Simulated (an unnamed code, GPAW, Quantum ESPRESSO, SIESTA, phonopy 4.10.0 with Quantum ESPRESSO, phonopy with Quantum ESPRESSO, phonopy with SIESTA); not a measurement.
# BaSc3 (Fm-3m): zone-centre modes from displaced atoms

Is this structure of BaSc3 (Fm-3m) stable at the zone centre, and do the programs agree?

Method: DFT PBE, plane waves, GBRV ultrasoft pseudopotentials (first level), in Quantum ESPRESSO 7.5.

The structure was built from a prototype and need not be the compound's stable phase.

## (1) Starting point

It takes space group Fm-3m (No. 225, cubic). The conventional cell has a = 8.092 Å, b = 8.092 Å, c = 8.092 Å, α = 90.00°, β = 90.00°, γ = 90.00°. Ba has 8 Sc at 3.50 Å nearest. Sc has 8 Sc at 3.50 Å nearest. Sc has 4 Sc at 3.50 Å and 4 Ba at 3.50 Å nearest. Farther neighbours are not listed.

Structure file:

```cif
data_structure
_symmetry_space_group_name_H-M 'Fm-3m'
_symmetry_Int_Tables_number 225
_cell_length_a 8.0923
_cell_length_b 8.0923
_cell_length_c 8.0923
_cell_angle_alpha 90.000
_cell_angle_beta 90.000
_cell_angle_gamma 90.000
_cell_volume 529.92
loop_
_atom_site_label
_atom_site_type_symbol
_atom_site_symmetry_multiplicity
_atom_site_Wyckoff_symbol
_atom_site_fract_x
_atom_site_fract_y
_atom_site_fract_z
_atom_site_occupancy
Ba1 Ba 4 a 0.00000 0.00000 0.00000 1
Sc1 Sc 4 b 0.00000 0.50000 0.00000 1
Sc2 Sc 8 c 0.75000 0.25000 0.75000 1
```

## (2) A probe with smearing

A cheap run with smearing and empty bands tells whether the crystal has a gap, which sets the smearing width and the k meshes later on.

This step: DFT PBE, scalar-relativistic, plane waves, PAW; PAW set soft_1 (unnamed code).

The input, input.yaml:

```yaml
crystal:
  lattice:
    - [-4.04613257, 0.0, 4.04613257]
    - [0.0, 4.04613257, 4.04613257]
    - [-4.04613257, 4.04613257, 0.0]
  atoms:
    - { symbol: Ba, position: [0.0, 0.0, 0.0] }
    - { symbol: Sc, position: [0.5, 0.5, 0.5] }
    - { symbol: Sc, position: [0.75, 0.75, 0.75] }
    - { symbol: Sc, position: [0.25, 0.25, 0.25] }
kpoints:
  mp_grid: { grid: [4, 4, 4] }
hamiltonian:
  xc: pbe
  pseudopotentials: { kind: paw, paw: { folder: soft_1 } }
scf:
  occupations: { method: gaussian, width: 0.1 }
output:
  forces: true
  stress: true
  eigenvalues: true
```

The run is started by

```
dft run input.yaml --threads 4 --pin off --max-ram 9216MiB --backend cpu --events-out ev --progress --plain --runs-dir out
```

Numbers of over 12 decimals in the logs are rounded to 6 here.

Output:

```text
Engine: dft, aarch64-unknown-linux-gnu
Pseudopotentials: kind: paw
Pseudopotential: Ba, paw, valence charge 10, recommended cutoff 420 eV (normal), soft_1/Ba.paw
Pseudopotential: Sc, paw, valence charge 11, recommended cutoff 420 eV (normal), soft_1/Sc.paw
Functional definition: PBE
  parameter kappa = 0.804
  parameter beta = 0.066725
  exchange = pbe_x(kappa = kappa, mu = beta*pi^2/3)
  correlation = pbe_c(beta = beta)
Crystal: 4 atoms, lattice volume = 132.480 Å³
Basis set: ecut = 420 eV, 2637 PW (Γ), exchange–correlation on 80×80×80 points (8 copies of the dense FFT grid, shifted against one another)
Bands: 26, of which v1, the nominal top of the filled ones, is band 22 counted from 1 (21 counted from 0)
Symmetry: 48 space group operations
Space group: Fm-3m (ITA 225), of the structure as read, at distance tolerance 5.1e-5 Å
k-points: 8 of 64
[...]
E_smearing   = -0.027971  (= −TS)
  E_closure    = 0.000000  (closes the sum)
  Σ components = -12355.557447   (vs F -12355.557447, Δ=0.00e0)
--- Forces (eV/Å), atoms counted from 1 ---
  atom   1  Ba     0.00000000     0.00000000     0.00000000
  atom   2  Sc    -0.00000000    -0.00000000     0.00000000
  atom   3  Sc     0.00000000    -0.00000000    -0.00000000
  atom   4  Sc     0.00000000     0.00000000     0.00000000
  max |Σ_I F_I| component: 3.47e-18 eV/Å
--- Stress (GPa, compression-positive) ---
       -2.874466       0.000000       0.000000
        0.000000      -2.874466       0.000000
        0.000000       0.000000      -2.874466
  P = ⅓ Tr σ = -2.8745 GPa (-28.745 kbar)
--- Band table (eV; the first three rows and the last of 8) ---
  k-point 0: bands = [... 18 lower, 6.8901, 7.5277, 7.5277, 7.5277, 8.0759, 8.0759, 8.0759, 9.0312]
  k-point 1: bands = [... 18 lower, 7.0741, 7.0741, 7.6255, 7.6255, 7.6347, 8.1328, 8.1328, 8.8336]
  k-point 2: bands = [... 18 lower, 7.3069, 7.3069, 7.7576, 7.7576, 7.8202, 8.2990, 8.2990, 8.3503]
  k-point 7: bands = [... 18 lower, 6.2260, 7.0345, 7.8955, 7.9553, 7.9553, 8.3353, 8.5456, 8.5456]
[key lines of the parts left out:]
SCF converged after 9 iterations
Free energy (F): -12355.557447 eV
Fermi energy:    7.817585 eV
```

The job ended after 1.1 s (4 threads of Arm Neoverse V2, shared host; peak memory 0.41 GiB).

Worked out from the results:

| Item | Value |
| --- | --- |
| pressure | -2.874 GPa |
| volume per atom | 33.12 Å³ |
| gap on the k-mesh | 0 eV |

No gap opens on this mesh, so smearing is kept; the start stands at -2.9 GPa.

## (3) The level's own cell, Quantum ESPRESSO PBE

A level has its own equilibrium cell, which is sought here; levels that aren't relaxed below take the first one's cell. Plane waves with GBRV ultrasoft potentials: the basis doesn't move with the atoms and converges with the cutoff.

This step: DFT PBE, plane waves, GBRV ultrasoft pseudopotentials (Quantum ESPRESSO 7.5).

The input, relax.py:

```python
import os
import numpy as np
from ase.io import read, write
from ase.calculators.espresso import Espresso, EspressoProfile
from ase.constraints import FixSymmetry
from ase.optimize import BFGS
from ase.filters import FrechetCellFilter

def calculator(label):
    return Espresso(profile=EspressoProfile(command='mpirun -n 4 pw.x -nk 4', pseudo_dir=os.path.abspath('pseudo')), directory=label,
                    pseudopotentials={'Ba': 'Ba.upf', 'Sc': 'Sc.upf'}, kpts=(10, 10, 10),
                    input_data=dict(ecutwfc=54.0, ecutrho=324.0, occupations='smearing', smearing='fd', degauss=0.00735, conv_thr=1e-10,
                                    mixing_beta=0.7, electron_maxstep=200, tprnfor=True, tstress=True, disk_io='none'))

atoms = read('POSCAR')
atoms.set_constraint(FixSymmetry(atoms, symprec=1e-3))
atoms.calc = calculator('relax')
opt = BFGS(FrechetCellFilter(atoms), trajectory='relax.traj')
if not opt.run(fmax=0.002, steps=80):
    raise RuntimeError('relaxation not converged')
print('cell', atoms.cell.cellpar().round(4), 'volume per atom', round(atoms.get_volume() / len(atoms), 4))
```

The input, POSCAR:

```
Ba Sc
 1.0000000000000000
    -4.0461325700000002    0.0000000000000000    4.0461325700000002
     0.0000000000000000    4.0461325700000002    4.0461325700000002
    -4.0461325700000002    4.0461325700000002    0.0000000000000000
 Ba  Sc 
   1   3
Direct
 -0.0000000000000000  0.0000000000000000 -0.0000000000000000
  0.5000000000000000  0.5000000000000000  0.5000000000000000
  0.7500000000000000  0.7500000000000000  0.7500000000000000
  0.2500000000000000  0.2500000000000000  0.2500000000000000
```

The run is started by

```
python relax.py
```

Output:

```text
[clock times left out]
Step          Energy          fmax
BFGS:    0    -4804.733901        0.532134
BFGS:    1    -4804.745585        0.501140
BFGS:    2    -4804.830910        0.042877
BFGS:    3    -4804.831619        0.002944
BFGS:    4    -4804.831613        0.000000
cell [ 5.551  5.551  5.551 60.    60.    60.   ] volume per atom 30.2365
```

Step by step:

```
step  energy less that of the first step (eV)  volume (Å³)
   1                                   0.0000       132.48
   2                                  -0.0117       131.73
   3                                  -0.0970       120.13
   4                                  -0.0977       121.00
   5                                  -0.0977       120.95
```

| conventional cell, symmetrised | before | after | change |
| --- | --- | --- | --- |
| a (Å) | 8.092 | 7.850 | -3.0 % |
| b (Å) | 8.092 | 7.850 | -3.0 % |
| c (Å) | 8.092 | 7.850 | -3.0 % |
| volume (Å³/atom) | 33.12 | 30.24 | -8.7 % |

The relaxed structure:

```xyz
4
Lattice="-3.9251 0.0000 3.9251 0.0000 3.9251 3.9251 -3.9251 3.9251 0.0000" Properties=species:S:1:pos:R:3 pbc="T T T"
Ba    0.0000    0.0000    0.0000
Sc   -3.9251    3.9251    3.9251
Sc   -5.8877    5.8877    5.8877
Sc   -1.9626    1.9626    1.9626
```

Numbers from this step:

- volume per atom: 30.24 Å³

The cutoff is raised for this step, since the stress converges more slowly than the forces and a low one would shrink the cell.

## (4) Forces on displaced atoms, Quantum ESPRESSO PBE (own cell)

At the zone centre all cells move alike, so single atoms of the unit cell are moved, by 0.02 Å along the few directions that symmetry leaves unlike.

The input, forces.py:

```python
import os
import numpy as np
from ase.io import read, write
from ase.calculators.espresso import Espresso, EspressoProfile
from glob import glob

def calculator(label):
    return Espresso(profile=EspressoProfile(command='mpirun -n 4 pw.x -nk 4', pseudo_dir=os.path.abspath('pseudo')), directory=label,
                    pseudopotentials={'Ba': 'Ba.upf', 'Sc': 'Sc.upf'}, kpts=(10, 10, 10),
                    input_data=dict(ecutwfc=40.0, ecutrho=240.0, occupations='smearing', smearing='fd', degauss=0.00735, conv_thr=1e-10,
                                    mixing_beta=0.7, electron_maxstep=200, tprnfor=True, tstress=False, disk_io='none'))

forces = []
for name in sorted(glob('POSCAR-*')):
    atoms = read(name, format='vasp')
    atoms.calc = calculator(name.replace('POSCAR', 'disp'))
    forces.append(atoms.get_forces())
    print(name, 'energy', round(atoms.get_potential_energy(), 6), 'eV  largest force', round(float(abs(forces[-1]).max()), 5), 'eV/A', flush=True)
np.save('forces.npy', np.array(forces))
```

The input, POSCAR:

```
Ba Sc
 1.0000000000000000
    -3.9251268999999973    0.0000000000000000    3.9251268999999978
     0.0000000000000000    3.9251268999999946    3.9251268999999978
    -3.9251268999999978    3.9251268999999951    0.0000000000000000
 Ba  Sc 
   1   3
Direct
  0.0000000000000000  0.0000000000000000  0.0000000000000000
  0.5000000000000000  0.5000000000000000  0.5000000000000000
  0.7499999999999998  0.7500000000000001  0.7500000000000001
  0.2500000000000000  0.2500000000000000  0.2500000000000000
```

The input, displace.py:

```python
import phonopy
from phonopy.interface.calculator import read_crystal_structure, write_supercells_with_displacements

cell, info = read_crystal_structure('POSCAR', interface_mode='vasp')
ph = phonopy.Phonopy(cell, supercell_matrix=[1, 1, 1], primitive_matrix='P')
ph.generate_displacements(distance=0.02)
write_supercells_with_displacements('vasp', ph.supercell, ph.supercells_with_displacements)
ph.save('phonopy_disp.yaml')
print(len(ph.supercells_with_displacements), 'displaced supercells of', len(ph.supercell), 'atoms')
```

The run is started by

```
python displace.py
python forces.py
```

Output:

```text
POSCAR-001 energy -4804.817804 eV  largest force 0.04267 eV/A
POSCAR-002 energy -4804.817891 eV  largest force 0.03651 eV/A
POSCAR-003 energy -4804.817957 eV  largest force 0.03186 eV/A
```

Hardware: 4 MPI ranks.

The largest force components lie between 0.032 and 0.043 eV/Å. The forces are taken at 40 Ry, well under the cutoff of the relaxation, so they carry a larger basis error.

## (5) Force constants by phonopy, Quantum ESPRESSO PBE (own cell)

Forces over shifts give the constants, symmetry fills in the rest, and the drift of the forces is removed so that the acoustic modes vanish at Γ.

The input, phonons.py:

```python
import numpy as np
import phonopy

ph = phonopy.load('phonopy_disp.yaml', produce_fc=False, is_nac=False)
f = np.load('forces.npy')
ph.forces = f - f.mean(axis=1, keepdims=True)
ph.produce_force_constants()
ph.symmetrize_force_constants()
ph.run_qpoints([[0, 0, 0]])
print('THz', np.round(ph.qpoints.frequencies[0], 3))
ph.set_irreps([0, 0, 0], degeneracy_tolerance=0.05)
ph.show_irreps()
```

The run is started by

```
python phonons.py
```

Output:

```text
THz [-0.    -0.     0.     3.096  3.096  3.096  3.277  3.277  3.277  4.856
  4.856  4.856]

-------------------------------
  Irreducible representations
-------------------------------
q-point: [0. 0. 0.]
Point group: m-3m
Point group at q-point: m-3m

Original rotation matrices:

     1         2         3         4         5         6
 --------  --------  --------  --------  --------  --------
  1  0  0  -1  0  0   1  1  1  -1 -1 -1   0  1  0   0 -1  0
  0  1  0   0 -1  0   0  0 -1   0  0  1   1  0  0  -1  0  0
  0  0  1   0  0 -1  -1  0  0   1  0  0  -1 -1 -1   1  1  1

     7         8         9        10        11        12
 --------  --------  --------  --------  --------  --------
  0  0 -1   0  0  1   0  0  1   0  0 -1  -1  0  0   1  0  0
  1  1  1  -1 -1 -1  -1 -1 -1   1  1  1   0 -1  0   0  1  0
  0 -1  0   0  1  0   1  0  0  -1  0  0   1  1  1  -1 -1 -1

    13        14        15        16        17        18
 --------  --------  --------  --------  --------  --------
 -1 -1 -1   1  1  1   0 -1  0   0  1  0   0  0  1   0  0 -1
  0  0  1   0  0 -1  -1  0  0   1  0  0   0  1  0   0 -1  0
  0  1  0   0 -1  0   0  0 -1   0  0  1  -1 -1 -1   1  1  1

    19        20        21        22        23        24
 --------  --------  --------  --------  --------  --------
 -1  0  0   1  0  0  -1 -1 -1   1  1  1   0 -1  0   0  1  0
  0  0 -1   0  0  1   1  0  0  -1  0  0   1  1  1  -1 -1 -1
  0 -1  0   0  1  0   0  0  1   0  0 -1  -1  0  0   1  0  0

    25        26        27        28        29        30
 --------  --------  --------  --------  --------  --------
  1  0  0  -1  0  0   1  1  1  -1 -1 -1   0  1  0   0 -1  0
 -1 -1 -1   1  1  1   0 -1  0   0  1  0   0  0  1   0  0 -1
  0  1  0   0 -1  0   0  0 -1   0  0  1   1  0  0  -1  0  0

    31        32        33        34        35        36
 --------  --------  --------  --------  --------  --------
  0  0 -1   0  0  1  -1 -1 -1   1  1  1   0 -1  0   0  1  0
[...]
37        38        39        40        41        42
 --------  --------  --------  --------  --------  --------
[...]
43        44        45        46        47        48
 --------  --------  --------  --------  --------  --------
[...]
Transformation matrix:

-0.500  0.000 -0.500
 0.000  0.500  0.500
 0.500  0.500  0.000

Rotation matrices after transformation matrix:

     E         i        C4        S4       C4^2       sgh
 --------  --------  --------  --------  --------  --------
[...]
C4        S4       C4^2       sgh       C2        sgd
 --------  --------  --------  --------  --------  --------
[...]
C4^2       sgh       C2        sgd       C3        S6
 --------  --------  --------  --------  --------  --------
[...]
C2        sgd       C3        S6        C4        S4
 --------  --------  --------  --------  --------  --------
[...]
C3        S6        C2        sgd       C3        S6
 --------  --------  --------  --------  --------  --------
[...]
C4        S4        C3        S6        C4        S4
 --------  --------  --------  --------  --------  --------
[...]
0  1  0   0 -1  0   0  0  1   0  0 -1   0  0  1   0  0 -1
  1  0  0  -1  0  0   1  0  0  -1  0  0   0 -1  0   0  1  0

    C3        S6        C2        sgd       C3        S6
 --------  --------  --------  --------  --------  --------
  0 -1  0   0  1  0  -1  0  0   1  0  0   0 -1  0   0  1  0
  0  0  1   0  0 -1   0  0  1   0  0 -1   0  0 -1   0  0  1
 -1  0  0   1  0  0   0  1  0   0 -1  0   1  0  0  -1  0  0

    C2        sgd       C3        S6        C4        S4
 --------  --------  --------  --------  --------  --------
 -1  0  0   1  0  0   0  1  0   0 -1  0   1  0  0  -1  0  0
  0  0 -1   0  0  1   0  0 -1   0  0  1   0  0 -1   0  0  1
  0 -1  0   0  1  0  -1  0  0   1  0  0   0  1  0   0 -1  0

Character table:

  1 (  -0.000): T1u
    ( 3,   0.0) ( 3, 180.0) ( 1,   0.0) ( 1, 180.0) ( 1, 180.0) ( 1,   0.0)
    ( 1,   0.0) ( 1, 180.0) ( 1, 180.0) ( 1,   0.0) ( 1, 180.0) ( 1,   0.0)
    ( 1, 180.0) ( 1,   0.0) ( 1, 180.0) ( 1,   0.0) ( 0,   0.0) ( 0,   0.0)
    ( 1, 180.0) ( 1,   0.0) ( 0,   0.0) ( 0,   0.0) ( 1,   0.0) ( 1, 180.0)
    ( 0,   0.0) ( 0,   0.0) ( 1, 180.0) ( 1,   0.0) ( 0,   0.0) ( 0,   0.0)
    ( 1,   0.0) ( 1, 180.0) ( 0,   0.0) ( 0,   0.0) ( 1,   0.0) ( 1, 180.0)
    ( 0,   0.0) ( 0,   0.0) ( 1, 180.0) ( 1,   0.0) ( 0,   0.0) ( 0,   0.0)
    ( 1, 180.0) ( 1,   0.0) ( 0,   0.0) ( 0,   0.0) ( 1,   0.0) ( 1, 180.0)

  4 (   3.096): T1u
    ( 3,   0.0) ( 3, 180.0) ( 1,   0.0) ( 1, 180.0) ( 1, 180.0) ( 1,   0.0)
    ( 1,   0.0) ( 1, 180.0) ( 1, 180.0) ( 1,   0.0) ( 1, 180.0) ( 1,   0.0)
    ( 1, 180.0) ( 1,   0.0) ( 1, 180.0) ( 1,   0.0) ( 0,   0.0) ( 0,   0.0)
    ( 1, 180.0) ( 1,   0.0) ( 0,   0.0) ( 0,   0.0) ( 1,   0.0) ( 1, 180.0)
    ( 0,   0.0) ( 0,   0.0) ( 1, 180.0) ( 1,   0.0) ( 0,   0.0) ( 0,   0.0)
    ( 1,   0.0) ( 1, 180.0) ( 0,   0.0) ( 0,   0.0) ( 1,   0.0) ( 1, 180.0)
    ( 0,   0.0) ( 0,   0.0) ( 1, 180.0) ( 1,   0.0) ( 0,   0.0) ( 0,   0.0)
    ( 1, 180.0) ( 1,   0.0) ( 0,   0.0) ( 0,   0.0) ( 1,   0.0) ( 1, 180.0)

  7 (   3.277): T2g
[...]
10 (   4.856): T1u
    ( 3,   0.0) ( 3, 180.0) ( 1,   0.0) ( 1, 180.0) ( 1, 180.0) ( 1,   0.0)
    ( 1,   0.0) ( 1, 180.0) ( 1, 180.0) ( 1,   0.0) ( 1, 180.0) ( 1,   0.0)
    ( 1, 180.0) ( 1,   0.0) ( 1, 180.0) ( 1,   0.0) ( 0,   0.0) ( 0,   0.0)
    ( 1, 180.0) ( 1,   0.0) ( 0,   0.0) ( 0,   0.0) ( 1,   0.0) ( 1, 180.0)
    ( 0,   0.0) ( 0,   0.0) ( 1, 180.0) ( 1,   0.0) ( 0,   0.0) ( 0,   0.0)
    ( 1,   0.0) ( 1, 180.0) ( 0,   0.0) ( 0,   0.0) ( 1,   0.0) ( 1, 180.0)
    ( 0,   0.0) ( 0,   0.0) ( 1, 180.0) ( 1,   0.0) ( 0,   0.0) ( 0,   0.0)
    ( 1, 180.0) ( 1,   0.0) ( 0,   0.0) ( 0,   0.0) ( 1,   0.0) ( 1, 180.0)
```

Numbers from this step:

```
highest optical zone-centre mode (no LO-TO term) : 162.0 cm⁻¹
lowest optical zone-centre mode                  : 103.3 cm⁻¹
```

No LO-TO term; unit eigenvectors of the mass-weighted matrix. The modes at Γ (shares of kinetic energy by element, %):

```csv
mode,frequency (cm⁻¹),symmetry,Ba %,Sc %
1,0.0,T1u,50,50
2,0.0,T1u,50,50
3,0.0,T1u,50,50
4,103.3,T1u,45,55
5,103.3,T1u,45,55
6,103.3,T1u,45,55
7,109.3,T2g,0,100
8,109.3,T2g,0,100
9,109.3,T2g,0,100
10,162.0,T1u,4,96
11,162.0,T1u,4,96
12,162.0,T1u,4,96
```

Displacements in mode 5 (103.3 cm⁻¹), the largest set to 1:
```
Ba1  0.60  0.00  0.00
Sc2 -1.00  0.00  0.00
Sc3 -0.42  0.00  0.00
Sc4 -0.42  0.00  0.00
```

Displacements in mode 9 (109.3 cm⁻¹), the largest set to 1:
```
Ba1  0.00  0.00  0.00
Sc2  0.00  0.00  0.00
Sc3 -1.00  0.31  0.16
Sc4  1.00 -0.31 -0.16
```

The lowest optical mode at Γ lies at 103 cm⁻¹.

## (6) Forces on displaced atoms, GPAW PBE szp(dzp)

Atomic orbitals (szp(dzp)) on a grid make a smaller and less complete basis than plane waves.

This step: DFT PBE, scalar-relativistic, numerical atomic orbitals (szp(dzp)), GPAW PAW setups (GPAW 26.7.0).

The input, forces.py:

```python
import os
import numpy as np
from ase.io import read, write
from gpaw import GPAW, FermiDirac
from glob import glob
from ase.parallel import parprint, world

def calculator(label):
    return GPAW(mode='lcao', basis='szp(dzp)', h=0.14, xc='PBE', kpts={'size': (10, 10, 10), 'gamma': True},
                occupations=FermiDirac(0.1), convergence={'density': 1e-7}, maxiter=200, txt=label + '.txt')

forces = []
for name in sorted(glob('POSCAR-*')):
    atoms = read(name, format='vasp')
    atoms.calc = calculator(name.replace('POSCAR', 'disp'))
    forces.append(atoms.get_forces())
    parprint(name, 'energy', round(atoms.get_potential_energy(), 6), 'eV  largest force', round(float(abs(forces[-1]).max()), 5), 'eV/A', flush=True)
if world.rank == 0:
    np.save('forces.npy', np.array(forces))
```

POSCAR is that of step 4.

displace.py is that of step 4.

The run is started by

```
python displace.py
mpirun -n 4 gpaw python forces.py
```

Output:

```text

```

Hardware: 4 MPI ranks.

The run was cut off at its time limit.

The time allotted to this level ran out, so this level gives no phonons.

## (7) Forces on displaced atoms, SIESTA PBE DZP

Strictly confined atomic orbitals (DZP) keep the basis small; forces then carry an error of the basis and a ripple from the real-space grid.

This step: DFT PBE, numerical atomic orbitals (DZP), PseudoDojo norm-conserving pseudopotentials converted to PSML (SIESTA 5.4.2).

The input, forces.py:

```python
import os
import numpy as np
from ase.io import read, write
from ase.units import Rydberg
from ase.calculators.siesta import Siesta
from ase.calculators.siesta.parameters import Species
from glob import glob

def calculator(label):
    return Siesta(label='siesta', directory=label, command='mpirun -n 4 siesta < PREFIX.fdf > PREFIX.out', xc='PBE', basis_set='DZP',
                  energy_shift=0.002 * Rydberg, mesh_cutoff=800 * Rydberg, spin='non-polarized', pseudo_path=os.path.abspath('pseudo'), symlink_pseudos=True,
                  species=[Species(symbol=e, basis_set='DZP', pseudopotential=e + '.psml') for e in ['Ba', 'Sc']],
                  fdf_arguments={'kgrid.MonkhorstPack': ['10 0 0 0.0', '0 10 0 0.0', '0 0 10 0.0'], 'SCF.DM.Tolerance': 1e-6, 'MaxSCFIterations': 200, 'SCF.MustConverge': True,
                                 'ElectronicTemperature': '0.1 eV', 'SCF.Mixer.Weight': 0.2, 'SCF.Mixer.History': 8, 'Diag.ParallelOverK': True,
                                 'Grid.CellSampling': ['0.5 0.5 0.0', '0.5 0.0 0.5', '0.0 0.5 0.5']})

forces = []
for name in sorted(glob('POSCAR-*')):
    atoms = read(name, format='vasp')
    atoms.calc = calculator(name.replace('POSCAR', 'disp'))
    forces.append(atoms.get_forces())
    print(name, 'energy', round(atoms.get_potential_energy(), 6), 'eV  largest force', round(float(abs(forces[-1]).max()), 5), 'eV/A', flush=True)
np.save('forces.npy', np.array(forces))
```

POSCAR is that of step 6.

displace.py is that of step 6.

The run is started by

```
python displace.py
python forces.py
```

Output:

```text
POSCAR-001 energy -4710.109823 eV  largest force 0.07997 eV/A
POSCAR-002 energy -4710.110398 eV  largest force 0.03996 eV/A
POSCAR-003 energy -4710.110302 eV  largest force 0.04414 eV/A
```

Hardware: 4 MPI ranks.

Worked out from the results:

```
net force left over, by displaced cell : 1.00e-4, 6.00e-5, 1.20e-4 eV/Å
```

The largest force components lie between 0.040 and 0.080 eV/Å.

(Part 1 of 2 ends here.)

[Host names and launcher messages were left out of these logs when they were recorded.]

[Logs are printed without paths, hosts, clocks, repeated set-up lines and the standing remarks that a program may print on its own settings, such as how far it seeks lower states.]

[Hosts, paths, dates, database ids (printed as entryN), source tags and the programs' standing remarks are cut or masked in the printed files.]
